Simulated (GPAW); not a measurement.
**A GW run on CaO (honeycomb monolayer) in GPAW, with inputs changed**

What do changed inputs do to GW on CaO (honeycomb monolayer)?

Main program and level: GPAW 26.7.0; LDA and many-body steps on it, plane waves.

## 1. The structure

The cell holds 2 atoms: 1 Ca and 1 O. Its edges and angles: a = 3.703 Å, b = 3.703 Å, c = 11.400 Å, α = 90.0°, β = 90.0°, γ = 120.0°. Vacuum lies along c.

Structure file:

```xyz
2
Lattice="3.7032 0.0000 0.0000 -1.8516 3.2071 0.0000 0.0000 0.0000 11.4000" Properties=species:S:1:pos:R:3
Ca    0.0000    2.1381    5.6980
O     1.8516    1.0690    5.7017
```

The structure was relaxed with LDA. The runs that relaxed it are not among those shown.

## 2. Base

This step: GPAW 26.7.0; G0W0 on LDA, plane waves, PAW.

Now the one-shot GW correction: screening in the RPA, then the self-energy of the levels asked for.

Contents of run.py:

```python
import json
import numpy as np
from gpaw.mpi import world
from gpaw.response.g0w0 import G0W0

gw = G0W0('full.gpw',
    filename='gw',
    kpts=[0, 11],
    bands=(6, 10),
    ecut=24,
    nbands=36,
    truncation='2D',
    integrate_gamma='sphere',
    q0_correction=True,
    frequencies={'type': 'nonlinear', 'domega0': 0.15, 'omega2': 15.0},
    eta=0.1,
    nblocksmax=True)
gw.calculate()
res = {mode: {k: v for k, v in r.items() if k != 'sigma_eskwn'}
       for mode, r in gw.all_results.items()}

if world.rank == 0:
    with open('result.json', 'w') as f:
        json.dump(res, f, default=lambda x: x.tolist())
```

The run is started by

```sh
> mpirun -n 4 gpaw python run.py
```

Numbers of over 12 decimals in the logs are rounded to 6 here.

The program printed:

```text
Using integrator: PointIntegrator
NonLinearFrequencyDescriptor(from 0.000 to 59.417 eV, 151 points)
Nonperiodic BCs:  [False False  True]
Using integrator: PointIntegrator
NonLinearFrequencyDescriptor(from 0.000 to 59.417 eV, 151 points)
Nonperiodic BCs:  [False False  True]
Applying analytical 2D correction to W:
    Evaluating Gamma point contribution to W on a 13x13x1 grid
  ___  _ _ _
 |   || | | |
 | | || | | |
 |__ ||_____|
 |___|

BZ k-points: Symmetries present (total): 6

  [... matrices ...]
81 k-points: 9 x 9 x 1 Monkhorst-Pack grid
12 k-points in the irreducible part of the Brillouin zone
       k-points in crystal coordinates                weights
   0:     0.00000000    0.00000000    0.00000000          1/81
   1:     0.11111111    0.00000000    0.00000000          6/81
   2:     0.22222222   -0.11111111    0.00000000          6/81
   3:     0.22222222    0.00000000    0.00000000          6/81
   4:     0.33333333   -0.11111111    0.00000000         12/81
   5:     0.33333333    0.00000000    0.00000000          6/81
   6:     0.33333333    0.33333333    0.00000000          2/81
   7:     0.44444444   -0.22222222    0.00000000          6/81
   8:     0.44444444   -0.11111111    0.00000000         12/81
   9:     0.44444444    0.00000000    0.00000000          6/81
          ...
  11:     0.44444444    0.44444444    0.00000000          6/81

Distributing spins, k-points and bands (1 x 2 x 4) over 1 process
Number of blocks: 4

Quasi particle states:
k-points (IBZ indices): [0, 11]
Band range: (6, 10)
  [... matrices ...]
Computational parameters:
Plane wave cut-off: 24 eV
Number of bands: 36
Coulomb cutoff: 2D
Broadening: 0.1 eV

fxc modes: GW
Kernel: RPA
Using full-frequency real axis integration
Summing all q:

Calculating screened Coulomb potential
2D Coulomb truncation
NonLinearFrequencyDescriptor(from 0.000 to 59.417 eV, 151 points)
Removing empty qpoint cache files...

Calculating chi0 body with:
    Ground state adapter containing:
    Number of spins: 1
    Number of kpoints: 81
    Number of irreducible kpoints: 12
    Number of completely occupied states: 8
    Number of partially occupied states: 8
    Occupied states memory: 3.768310546875 M / cpu

    Linear response parametrization:
    q_c: [0.0, 0.0, 0.0]
    Number of frequency points: 151
    Planewave cutoff: 24.0
    Number of bands: 36
    Number of planewaves: 39
    Broadening (eta): 0.1
    comm.size: 4
    kncomm.size: 1
    blockcomm.size: 4

    Memory estimate of potentially large arrays:
        chi0_wGG: 0.876125 M / cpu
Integrating chi0 body.

Symmetries of q_c:
    Direct symmetries (Uq -> q): 6
    Indirect symmetries (TUq -> q): 6
In total 12 allowed symmetries.

  [... matrices ...]
12 groups of equivalent kpoints. 85.185185% reduction.

Integral kind: spectral function
Integrating chi0 head and wings.

Symmetries of q_c:
    Direct symmetries (Uq -> q): 6
    Indirect symmetries (TUq -> q): 6
In total 12 allowed symmetries.

  [... matrices ...]
12 groups of equivalent kpoints. 85.185185% reduction.

Integral kind: spectral function wings

Calculating chi0 body with:
    Ground state adapter containing:
    Number of spins: 1
    Number of kpoints: 81
    Number of irreducible kpoints: 12
    Number of completely occupied states: 8
    Number of partially occupied states: 8
    Occupied states memory: 3.768310546875 M / cpu

[... the further q-points ...]

Results:
f:      Occupation numbers
eps:     KS-eigenvalues [eV]
vxc:     KS vxc [eV]
exx:     Exact exchange [eV]
sigma:   Self-energies [eV]
dsigma:  Self-energy derivatives
Z:       Renormalization factors
qp:      QP-energies [eV]

k-point 0 (0): (0.000, 0.000, 0.000)                GW
band       f     eps     vxc     exx   sigma  dsigma       Z      qp
                                                                   GW
   6   1.000  -3.723 -19.135 -24.330   3.563  -0.324   0.755  -4.955
   7   1.000  -3.294 -16.759 -21.672   2.942  -0.273   0.786  -4.842
   8   0.000  -0.164  -5.153  -2.071  -1.517  -0.125   0.889   1.228
   9   0.000   1.520  -4.940  -2.738  -0.992  -0.126   0.888   2.595

k-point 1 (11): (0.444, 0.444, 0.000)                GW
band       f     eps     vxc     exx   sigma  dsigma       Z      qp
                                                                   GW
   6   1.000  -3.377 -17.434 -22.313   3.082  -0.298   0.770  -4.761
   7   1.000  -2.784 -20.307 -25.520   3.478  -0.293   0.774  -4.126
   8   0.000   2.543 -10.233  -5.090  -2.052  -0.190   0.840   5.139
   9   0.000   2.957  -9.864  -4.729  -1.995  -0.190   0.840   5.595
```

It took 54 s on 4 MPI ranks of Arm Neoverse V1, shared host; peak memory 2 GiB.

This step gave:

| Property | Result |
| --- | --- |
| G0W0 gap on the points computed | 5.354 eV |
| least direct G0W0 gap on the computed points | 6.069 eV |
| Z at the valence top | 0.7736 |
| Z at the conduction bottom | 0.8892 |
| starting gap on the mesh | 2.620 eV |
| k of the valence top | 0.4444, 0.4444, 0 |
| k of the conduction bottom | 0, 0, 0 |

The gap on the mesh goes from 2.62 eV to 5.35 eV, a correction of +2.73 eV.

## 3. Point outside the list

run.py: that of step 2 with these lines changed.

```diff
@@ -7,6 +7,6 @@
     filename='gw',
-    kpts=[0, 11],
+    kpts=[17],
     bands=(6, 10),
-    ecut=24,
-    nbands=36,
+    ecut=32,
+    nbands=55,
     truncation='2D',
```

The run is started by

```sh
> mpirun -n 4 gpaw python run.py
```

The program printed:

```text
Using integrator: PointIntegrator
NonLinearFrequencyDescriptor(from 0.000 to 68.588 eV, 159 points)
Nonperiodic BCs:  [False False  True]
Using integrator: PointIntegrator
NonLinearFrequencyDescriptor(from 0.000 to 68.588 eV, 159 points)
Nonperiodic BCs:  [False False  True]
Applying analytical 2D correction to W:
    Evaluating Gamma point contribution to W on a 13x13x1 grid
  ___  _ _ _
 |   || | | |
 | | || | | |
 |__ ||_____|
 |___|

--- the script ended with ---
IndexError: index 17 is out of bounds for axis 0 with size 12
```

Run time: 13 s. Hardware: 4 MPI ranks; peak memory 0.64 GiB.

The run stopped with an error after 13 s.

The program's words: IndexError: index 17 is out of bounds for axis 0 with size 12

The fault put into this input: point outside the list.

## 4. Side by side

Times are wall times on 4 MPI ranks of Arm Neoverse V1, shared host, good to a factor of about two.

```csv
run,mesh,bands,screening cutoff (eV),DFT gap (eV),gap on the mesh (eV),direct (eV),time
base,9×9×1,36,24,2.620,5.354,6.069,54 s
```

## 5. Outcome

```json
{
 "base": "5.354 eV",
 "known limits": "not at the basis limit"
}
```

What this shows: Bands and cutoff are finite, so the gap is not at the basis limit. The miss can reach some tenths of an eV and take either sign; the mesh is an error of its own. These stock PAW sets were not made for GW. In the G0W0 run levels were corrected at 2 k points alone, so a gap called «on the mesh» is the least over those, and an edge elsewhere would be missed. Mesh or cutoff lie under what a gap needs, so these runs test behaviour and cost; their gaps are not to be quoted.

[Paths, hosts, dates, memory and timing lines, banners, echoed tables and standing remarks are left out of the program output.]

[Logs are printed without paths, hosts, clocks, repeated set-up lines and the standing remarks that a program may print on its own settings, such as how far it seeks lower states.]

[Runs of the session that timed out or met a known fault of the program may be left out.]

[Hosts, paths, dates, database ids (printed as entryN), source tags and the programs' standing remarks are cut or masked in the printed files.]
